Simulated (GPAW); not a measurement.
**1T-SiS2 monolayer in an electric field**

Aim: the dipole that a field along the normal induces in 1T-SiS2 monolayer.

Calculated with GPAW 26.7.0; GPAW, PAW setups; layer in a repeated cell with vacuum, relaxation of atoms and in-plane cell, in the first sound run; inputs show where later runs differ.

Report form: the programs' logs are mostly left out.

## Step 1: The starting structure

The cell holds 3 atoms: 2 S and 1 Si. Its edges and angles: a = 3.300 Å, b = 3.300 Å, c = 17.789 Å, α = 90.0°, β = 90.0°, γ = 120.0°. Vacuum lies along c.

## Step 2: Relaxation

Forces are removed first; all later runs use this geometry.

File run.py:

```python
import json
import numpy as np
from ase import Atoms
from ase.filters import FrechetCellFilter
from ase.optimize import BFGS
from gpaw import GPAW, PW

slab = Atoms(
    ['S', 'Si', 'S'],
    positions=[
        [1.65000, 0.95263, 8.00000],
        [0.00000, 0.00000, 8.89443],
        [-0.00000, 1.90526, 9.78885]],
    cell=[[3.3, 0.0, 0.0], [-1.65, 2.85788, 0.0], [0.0, 0.0, 17.7889]],
    pbc=[True, True, True])

slab.calc = GPAW(mode=PW(600), xc='PBE', kpts={'size': (12, 12, 1), 'gamma': True},
                 occupations={'name': 'fermi-dirac', 'width': 0.05}, nbands='200%',
                 convergence={'density': 1e-05}, maxiter=200,
                 symmetry={'tolerance': 1e-3}, txt='slab.txt')
result = {}
# The in-plane cell is free; stress needs a cell that repeats along all three vectors
path = []
opt = BFGS(FrechetCellFilter(slab, mask=[1, 1, 0, 0, 0, 1]), maxstep=0.2)
opt.attach(lambda: path.append((slab.get_potential_energy(), slab.positions.tolist(), slab.get_forces().tolist())))
result['relaxed'] = bool(opt.run(fmax=0.02, steps=45))
result['path'] = path
result['cell'] = slab.cell.tolist()
print('in-plane lattice', slab.cell.cellpar().round(4)[[0, 1, 5]])
energy = slab.get_potential_energy()
fermi = slab.calc.get_fermi_level()
v = slab.calc.get_electrostatic_potential().mean((0, 1)) - fermi
n = slab.calc.get_pseudo_density().mean((0, 1))
L = slab.cell[2, 2]
z = np.arange(len(v)) * L / len(v)
low, high = slab.positions[:, 2].min(), slab.positions[:, 2].max()
below, above = np.interp([low - 5.8, high + 5.8], z, v)
slopes = [np.interp(x, z, np.gradient(v, z)) for x in (low - 5.8, high + 5.8)]
eps = np.array([[slab.calc.get_eigenvalues(k, s) for k in range(len(slab.calc.get_ibz_k_points()))]
                for s in range(slab.calc.get_number_of_spins())]) - fermi
top, bottom = eps[eps < 0].max(), eps[eps > 0].min()
dipole = slab.get_dipole_moment()[2]
print(f'energy {energy:.4f} eV, Fermi level {fermi:.4f} eV, dipole {dipole:.5f} e A')
print(f'potential 5.8 A off the faces, from the Fermi level: lower {below:.4f} eV, upper {above:.4f} eV')
print(f'slope of the potential there: lower {slopes[0]:.5f}, upper {slopes[1]:.5f} eV/A')
print(f'nearest levels on the mesh: {top:.4f} and {bottom:.4f} eV')
print('magnetic moment', round(slab.get_magnetic_moment(), 3))
result.update(energy=energy, fermi=fermi, dipole=dipole, below=below, above=above, slopes=slopes, edges=[top, bottom],
              z=z.tolist(), v=v.tolist(), n=n.tolist(), positions=slab.positions.tolist(),
              forces=slab.get_forces(apply_constraint=False).tolist(), moments=slab.get_magnetic_moments().tolist())
json.dump(result, open('result.json', 'w'))
```

On the command line:

```
$ OMP_NUM_THREADS=1 OPENBLAS_NUM_THREADS=1 python run.py
```

Run time: 4.3 min. Hardware: 1 thread of Arm Neoverse V1, shared host; peak memory 0.29 GiB.

Numbers from this step:

```yaml
dipole_along_the_normal: -4.16e-4 e·Å
levels_nearest_the_fermi_level_on_the_mesh: -0.7228, 0.6721 eV from the Fermi level
```

Table of electrostatic potential energy of an electron (without an applied field's), less the Fermi level, planar mean by z:

| z (Å) | electrostatic potential energy of an electron (without an applied field's), less the Fermi level, planar mean (eV) |
| --- | --- |
| 0.0 | 5.76 |
| 0.5 | 5.76 |
| 1.0 | 5.76 |
| 1.5 | 5.76 |
| 2.0 | 5.76 |
| 2.5 | 5.75 |
| 3.0 | 5.75 |
| 3.5 | 5.75 |
| 4.0 | 5.75 |
| 4.5 | 5.75 |
| 5.0 | 5.74 |
| 5.5 | 5.68 |
| 6.0 | 5.40 |
| 6.5 | 4.04 |
| 7.0 | -2.10 |
| 7.5 | -16.7 |
| 8.0 | -8.95 |
| 8.5 | -9.08 |
| 9.0 | -13.2 |
| 9.5 | -6.88 |
| 10.0 | -14.1 |
| 10.5 | -10.7 |
| 11.0 | 1.57 |
| 11.5 | 4.88 |
| 12.0 | 5.58 |
| 12.5 | 5.72 |
| 13.0 | 5.75 |
| 13.5 | 5.76 |
| 14.0 | 5.76 |
| 14.5 | 5.76 |
| 15.0 | 5.76 |
| 15.5 | 5.76 |
| 16.0 | 5.76 |
| 16.5 | 5.76 |
| 17.0 | 5.76 |
| 17.5 | 5.76 |

The pseudo valence density, planar mean by z:

| z (Å) | pseudo valence density, planar mean (e/Å³) |
| --- | --- |
| 4 | 3.9e-5 |
| 5 | 8.6e-4 |
| 6 | 0.0201 |
| 7 | 0.304 |
| 8 | 0.487 |
| 9 | 0.244 |
| 10 | 0.464 |
| 11 | 0.200 |
| 12 | 0.0101 |
| 13 | 4.4e-4 |
| 14 | 2.0e-5 |

The relaxation lowered the energy of the cell by 2.98 eV (energies extrapolated to zero smearing; the optimiser's log prints free energies). The largest force left on a free atom is 0.0041 eV/Å.

## Step 3: Plane waves, PBE

The work function is the vacuum plateau of the electrostatic potential less the Fermi level; a dipole layer lets the two faces have plateaus of their own.

This step: GPAW, PAW setups; slab in vacuum (GPAW 26.7.0).

The cell differs from the one that the last finished run ended in (c 17.789 → 18.654 Å).

run.py, as its differences from that of step 2:

```diff
@@ -3,4 +3,2 @@
 from ase import Atoms
-from ase.filters import FrechetCellFilter
-from ase.optimize import BFGS
 from gpaw import GPAW, PW
@@ -10,21 +8,14 @@
     positions=[
-        [1.65000, 0.95263, 8.00000],
-        [0.00000, 0.00000, 8.89443],
-        [-0.00000, 1.90526, 9.78885]],
-    cell=[[3.3, 0.0, 0.0], [-1.65, 2.85788, 0.0], [0.0, 0.0, 17.7889]],
-    pbc=[True, True, True])
+        [1.65126, 0.95336, 8.00000],
+        [-0.00000, -0.00000, 9.32675],
+        [-0.00000, 1.90672, 10.65349]],
+    cell=[[3.30252, -0.0, 0.0], [-1.65126, 2.86006, 0.0], [0.0, 0.0, 18.6535]],
+    pbc=[True, True, False])
 
-slab.calc = GPAW(mode=PW(600), xc='PBE', kpts={'size': (12, 12, 1), 'gamma': True},
+slab.calc = GPAW(mode=PW(400), xc='PBE', kpts={'size': (12, 12, 1), 'gamma': True},
                  occupations={'name': 'fermi-dirac', 'width': 0.05}, nbands='200%',
                  convergence={'density': 1e-05}, maxiter=200,
+                 poissonsolver={'dipolelayer': 'xy'},
                  symmetry={'tolerance': 1e-3}, txt='slab.txt')
 result = {}
-# The in-plane cell is free; stress needs a cell that repeats along all three vectors
-path = []
-opt = BFGS(FrechetCellFilter(slab, mask=[1, 1, 0, 0, 0, 1]), maxstep=0.2)
-opt.attach(lambda: path.append((slab.get_potential_energy(), slab.positions.tolist(), slab.get_forces().tolist())))
-result['relaxed'] = bool(opt.run(fmax=0.02, steps=45))
-result['path'] = path
-result['cell'] = slab.cell.tolist()
-print('in-plane lattice', slab.cell.cellpar().round(4)[[0, 1, 5]])
 energy = slab.get_potential_energy()
```

It took 16 s on 1 thread; peak memory 0.18 GiB.

Numbers from this step:

| Property | Result |
| --- | --- |
| dipole along the normal | -7.34e-5 e·Å |
| levels nearest the Fermi level on the mesh | -0.7233, 0.6727 eV from the Fermi level |
| upper work function | 5.758 eV |
| lower work function | 5.757 eV |
| upper ionisation energy | 6.481 eV |

Table of electrostatic potential energy of an electron (without an applied field's), less the Fermi level, planar mean by z:

| z (Å) | electrostatic potential energy of an electron (without an applied field's), less the Fermi level, planar mean (eV) |
| --- | --- |
| 0 | 5.76 |
| 1 | 5.76 |
| 2 | 5.76 |
| 3 | 5.76 |
| 4 | 5.76 |
| 5 | 5.75 |
| 6 | 5.67 |
| 7 | 3.62 |
| 8 | -17.4 |
| 9 | -10.2 |
| 10 | -6.83 |
| 11 | -8.38 |
| 12 | 5.04 |
| 13 | 5.73 |
| 14 | 5.76 |
| 15 | 5.76 |
| 16 | 5.76 |
| 17 | 5.76 |
| 18 | 5.76 |

The pseudo valence density, planar mean by z:

z (Å), pseudo valence density, planar mean (e/Å³) and a bar from the least value:
```
     0.00      0.000 
     0.62      0.000 
     1.24      0.000 
     1.87      0.000 
     2.49      0.000 
     3.11      0.000 
     3.73      0.000 
     4.35      0.000 
     5.18      0.000 
     5.80      0.003 
     6.43      0.019 #
     7.05      0.127 ########
     7.67      0.388 ########################
     8.29      0.485 ##############################
     8.91      0.343 #####################
     9.53      0.267 #################
    10.16      0.481 ##############################
    10.78      0.373 #######################
    11.40      0.216 #############
    12.02      0.037 ##
    12.64      0.005 
    13.26      0.001 
    14.09      0.000 
    14.72      0.000 
    15.34      0.000 
    15.96      0.000 
    16.58      0.000 
    17.20      0.000 
    17.82      0.000 
    18.45      0.000
```

The layer is gapped, so the Fermi level lies somewhere inside the gap, set by smearing and numerics, and these work functions are no property of the material; the band edges below the vacuum level are. The potential is flat to 4.5e-6 eV/Å where it is read, so the vacuum is wide enough.

## Step 4: Field on

A uniform field along the normal polarises the slab; the atoms stay fixed, so this is the electronic response alone.

run.py, as its differences from that of step 3:

```diff
@@ -4,2 +4,3 @@
 from gpaw import GPAW, PW
+from gpaw.external import ConstantElectricField
 
@@ -18,2 +19,3 @@
                  poissonsolver={'dipolelayer': 'xy'},
+                 external=ConstantElectricField(-0.2, [0, 0, 1]),
                  symmetry={'tolerance': 1e-3}, txt='slab.txt')
```

Elapsed: 54 s, on 1 thread; peak memory 0.27 GiB.

This step gave:

```
dipole along the normal                                         : -0.04785 e·Å
levels nearest the Fermi level on the mesh                      : -0.7232, 0.6725 eV from the Fermi level
potential below the slab, the applied field's own ramp left out : 5.301 eV from the Fermi level
potential above the slab, the applied field's own ramp left out : 6.218 eV from the Fermi level
```

The electrostatic potential energy of an electron (without an applied field's), less the Fermi level, planar mean by z:

| z (Å) | electrostatic potential energy of an electron (without an applied field's), less the Fermi level, planar mean (eV) |
| --- | --- |
| 0.0 | 5.76 |
| 0.5 | 5.30 |
| 1.0 | 5.30 |
| 1.5 | 5.30 |
| 2.0 | 5.30 |
| 2.5 | 5.30 |
| 3.0 | 5.30 |
| 3.5 | 5.30 |
| 4.0 | 5.30 |
| 4.5 | 5.30 |
| 5.0 | 5.30 |
| 5.5 | 5.28 |
| 6.0 | 5.22 |
| 6.5 | 4.88 |
| 7.0 | 3.22 |
| 7.5 | -4.09 |
| 8.0 | -17.6 |
| 8.5 | -7.96 |
| 9.0 | -10.2 |
| 9.5 | -12.4 |
| 10.0 | -6.71 |
| 10.5 | -15.5 |
| 11.0 | -8.07 |
| 11.5 | 2.74 |
| 12.0 | 5.47 |
| 12.5 | 6.06 |
| 13.0 | 6.18 |
| 13.5 | 6.21 |
| 14.0 | 6.22 |
| 14.5 | 6.22 |
| 15.0 | 6.22 |
| 15.5 | 6.22 |
| 16.0 | 6.22 |
| 16.5 | 6.22 |
| 17.0 | 6.22 |
| 17.5 | 6.22 |
| 18.0 | 6.22 |
| 18.5 | 5.96 |

Force by atom:

| atom | x (eV/Å) | y (eV/Å) | z (eV/Å) | size |
| --- | --- | --- | --- | --- |
| S1 | 0.0000 | 0.0000 | 0.0340 | 0.0340 |
| Si2 | 0.0000 | 0.0001 | -0.0603 | 0.0603 |
| S3 | 0.0000 | -0.0001 | 0.0258 | 0.0258 |

The dipole is now -0.0478 e Å, against -7.3e-5 in the run without a field.

## Step 5: In a field

run.py, as its differences from that of step 4:

```diff
@@ -19,3 +19,3 @@
                  poissonsolver={'dipolelayer': 'xy'},
-                 external=ConstantElectricField(-0.2, [0, 0, 1]),
+                 external=ConstantElectricField(-0.1, [0, 0, 1]),
                  symmetry={'tolerance': 1e-3}, txt='slab.txt')
```

Wall time 54 s (1 thread); peak memory 0.27 GiB.

Numbers from this step:

| Property | Result |
| --- | --- |
| dipole along the normal | -0.02392 e·Å |
| levels nearest the Fermi level on the mesh | -0.7233, 0.6726 eV from the Fermi level |
| potential below the slab, the applied field's own ramp left out | 5.529 eV from the Fermi level |
| potential above the slab, the applied field's own ramp left out | 5.987 eV from the Fermi level |

Electrostatic potential energy of an electron (without an applied field's), less the Fermi level, planar mean against z:

z (Å), electrostatic potential energy of an electron (without an applied field's), less the Fermi level, planar mean (eV) and a bar from the least value:
```
      0.0        5.8 ##############################
      0.5        5.5 #############################
      1.0        5.5 #############################
      1.5        5.5 #############################
      2.0        5.5 #############################
      2.5        5.5 #############################
      3.0        5.5 #############################
      3.5        5.5 #############################
      4.0        5.5 #############################
      4.5        5.5 #############################
      5.0        5.5 #############################
      5.5        5.5 #############################
      6.0        5.4 #############################
      6.5        5.1 #############################
      7.0        3.4 ###########################
      7.5       -3.9 #################
      8.0      -17.5 
      8.5       -7.9 ############
      9.0      -10.2 #########
      9.5      -12.4 ######
     10.0       -6.8 ##############
     10.5      -15.6 ##
     11.0       -8.2 ############
     11.5        2.5 ##########################
     12.0        5.3 #############################
     12.5        5.8 ##############################
     13.0        6.0 ##############################
     13.5        6.0 ##############################
     14.0        6.0 ##############################
     14.5        6.0 ##############################
     15.0        6.0 ##############################
     15.5        6.0 ##############################
     16.0        6.0 ##############################
     16.5        6.0 ##############################
     17.0        6.0 ##############################
     17.5        6.0 ##############################
     18.0        6.0 ##############################
     18.5        5.9 ##############################
```

The dipole is now -0.0239 e Å, against -7.3e-5 in the run without a field.

## Step 6: Field on

run.py, as its differences from that of step 5:

```diff
@@ -19,3 +19,3 @@
                  poissonsolver={'dipolelayer': 'xy'},
-                 external=ConstantElectricField(-0.1, [0, 0, 1]),
+                 external=ConstantElectricField(-0.05, [0, 0, 1]),
                  symmetry={'tolerance': 1e-3}, txt='slab.txt')
```

The job ended after 54 s (1 thread; peak memory 0.27 GiB).

Electrostatic potential energy of an electron (without an applied field's), less the Fermi level, planar mean against z:

| z (Å) | electrostatic potential energy of an electron (without an applied field's), less the Fermi level, planar mean (eV) |
| --- | --- |
| 0.0 | 5.76 |
| 0.5 | 5.64 |
| 1.0 | 5.64 |
| 1.5 | 5.64 |
| 2.0 | 5.64 |
| 2.5 | 5.64 |
| 3.0 | 5.64 |
| 3.5 | 5.64 |
| 4.0 | 5.64 |
| 4.5 | 5.64 |
| 5.0 | 5.64 |
| 5.5 | 5.62 |
| 6.0 | 5.55 |
| 6.5 | 5.21 |
| 7.0 | 3.52 |
| 7.5 | -3.84 |
| 8.0 | -17.4 |
| 8.5 | -7.84 |
| 9.0 | -10.2 |
| 9.5 | -12.5 |
| 10.0 | -6.80 |
| 10.5 | -15.6 |
| 11.0 | -8.30 |
| 11.5 | 2.45 |
| 12.0 | 5.15 |
| 12.5 | 5.72 |
| 13.0 | 5.84 |
| 13.5 | 5.87 |
| 14.0 | 5.87 |
| 14.5 | 5.87 |
| 15.0 | 5.87 |
| 15.5 | 5.87 |
| 16.0 | 5.87 |
| 16.5 | 5.87 |
| 17.0 | 5.87 |
| 17.5 | 5.87 |
| 18.0 | 5.87 |
| 18.5 | 5.81 |

## Step 7: In a field

run.py, as its differences from that of step 6:

```diff
@@ -19,3 +19,3 @@
                  poissonsolver={'dipolelayer': 'xy'},
-                 external=ConstantElectricField(-0.05, [0, 0, 1]),
+                 external=ConstantElectricField(0.05, [0, 0, 1]),
                  symmetry={'tolerance': 1e-3}, txt='slab.txt')
```

The job ended after 54 s (1 thread; peak memory 0.27 GiB).

## Step 8: In a field

run.py, as its differences from that of step 7:

```diff
@@ -19,3 +19,3 @@
                  poissonsolver={'dipolelayer': 'xy'},
-                 external=ConstantElectricField(0.05, [0, 0, 1]),
+                 external=ConstantElectricField(0.1, [0, 0, 1]),
                  symmetry={'tolerance': 1e-3}, txt='slab.txt')
```

Wall time 53 s (1 thread); peak memory 0.27 GiB.

The dipole is now 0.0239 e Å, against -7.3e-5 in the run without a field.

## Step 9: Field on

run.py, as its differences from that of step 8:

```diff
@@ -19,3 +19,3 @@
                  poissonsolver={'dipolelayer': 'xy'},
-                 external=ConstantElectricField(0.1, [0, 0, 1]),
+                 external=ConstantElectricField(0.2, [0, 0, 1]),
                  symmetry={'tolerance': 1e-3}, txt='slab.txt')
```

Run time: 53 s. Hardware: 1 thread; peak memory 0.27 GiB.

The dipole is now 0.0479 e Å, against -7.3e-5 in the run without a field.

## Step 10: Field on

run.py, as its differences from that of step 9:

```diff
@@ -19,3 +19,3 @@
                  poissonsolver={'dipolelayer': 'xy'},
-                 external=ConstantElectricField(0.2, [0, 0, 1]),
+                 external=ConstantElectricField(0.3, [0, 0, 1]),
                  symmetry={'tolerance': 1e-3}, txt='slab.txt')
```

Elapsed: 53 s, on 1 thread; peak memory 0.27 GiB.

The dipole is now 0.0718 e Å, against -7.3e-5 in the run without a field.

## Step 11: The series

The members are put on one axis.

This step: induced dipole against applied field (GPAW 26.7.0).

The dipole along the normal by field:

| field (V/Å) | dipole along the normal (e·Å) |
| --- | --- |
| -0.200 | -0.0478 |
| -0.100 | -0.0239 |
| -0.050 | -0.0120 |
| 0.000 | -7.3e-5 |
| 0.050 | 0.0120 |
| 0.100 | 0.0239 |
| 0.200 | 0.0479 |
| 0.300 | 0.0718 |

## Step 12: A changed run

One more run, with changed settings.

This step: GPAW, PAW setups; slab in vacuum (GPAW 26.7.0).

run.py, as its differences from that of step 10:

```diff
@@ -4,3 +4,2 @@
 from gpaw import GPAW, PW
-from gpaw.external import ConstantElectricField
 
@@ -15,7 +14,6 @@
 
-slab.calc = GPAW(mode=PW(400), xc='PBE', kpts={'size': (12, 12, 1), 'gamma': True},
+slab.calc = GPAW(mode=PW(100), xc='PBE', kpts={'size': (12, 12, 1), 'gamma': True},
                  occupations={'name': 'fermi-dirac', 'width': 0.05}, nbands='200%',
-                 convergence={'density': 1e-05}, maxiter=200,
+                 convergence={'density': 1e-05}, maxiter=75,
                  poissonsolver={'dipolelayer': 'xy'},
-                 external=ConstantElectricField(0.3, [0, 0, 1]),
                  symmetry={'tolerance': 1e-3}, txt='slab.txt')
```

Run time: 4.2 s. Hardware: 1 thread; peak memory 0.12 GiB.

The run finished. A setting was moved off its sound value on purpose, so it serves as a test and not as the result.

The fault put into the input: a cutoff far too low (ecut = 100).

The two runs compared:

| quantity | this run | sound run | difference |
| --- | --- | --- | --- |
| upper work function (eV) | 5.8001 | 5.7580 | 0.0421 |
| lower work function (eV) | 5.7988 | 5.7568 | 0.0421 |
| upper ionisation energy (eV) | 6.5690 | 6.4813 | 0.0876 |

One result that differs is the upper ionisation energy, 6.57 eV against 6.48 eV.

## Step 13: What came out

| Quantity | Value |
| --- | --- |
| work function, both faces (Fermi level placed in the gap by the smearing) | 5.76 eV |
| ionisation energy from the upper face (highest filled level on the mesh) | 6.48 eV |
| electron affinity from the upper face (lowest empty Kohn-Sham level on the mesh) | 5.09 eV |
| dipole along the normal | -7.3e-5 e Å, near the numerical noise |
| induced dipole per field | 0.239 e Å per V/Å |
| out-of-plane polarisability per area, α/(ε0 A) | 4.58 Å |

**Reading.** The field induces 0.239 e Å per V/Å, a polarisable thickness α/(ε0 A) of 4.58 Å beside 2.65 Å between the outermost nuclei. A perfect conductor would give the distance between its two image planes; a dielectric of thickness t gives t(1 - 1/ε). The levels nearest the Fermi level on the mesh lie 1.40 eV apart, so the slab is gapped there: the smearing puts the Fermi level inside the gap, and from either face the ionisation energy is the work function plus 0.72 eV. Both are Kohn-Sham levels on the mesh, and semilocal gaps are too small, so the affinity tends to come out too large and the ionisation energy too small. The induced dipole is linear in the field over this range. The layer's cell and atoms come from the relaxation; spin-orbit coupling and temperature are left out.

[Logs are printed without paths, hosts, clocks, repeated set-up lines and the standing remarks that a program may print on its own settings, such as how far it seeks lower states.]

[Hosts, paths, dates, database ids (printed as entryN), source tags and the programs' standing remarks are cut or masked in the printed files.]
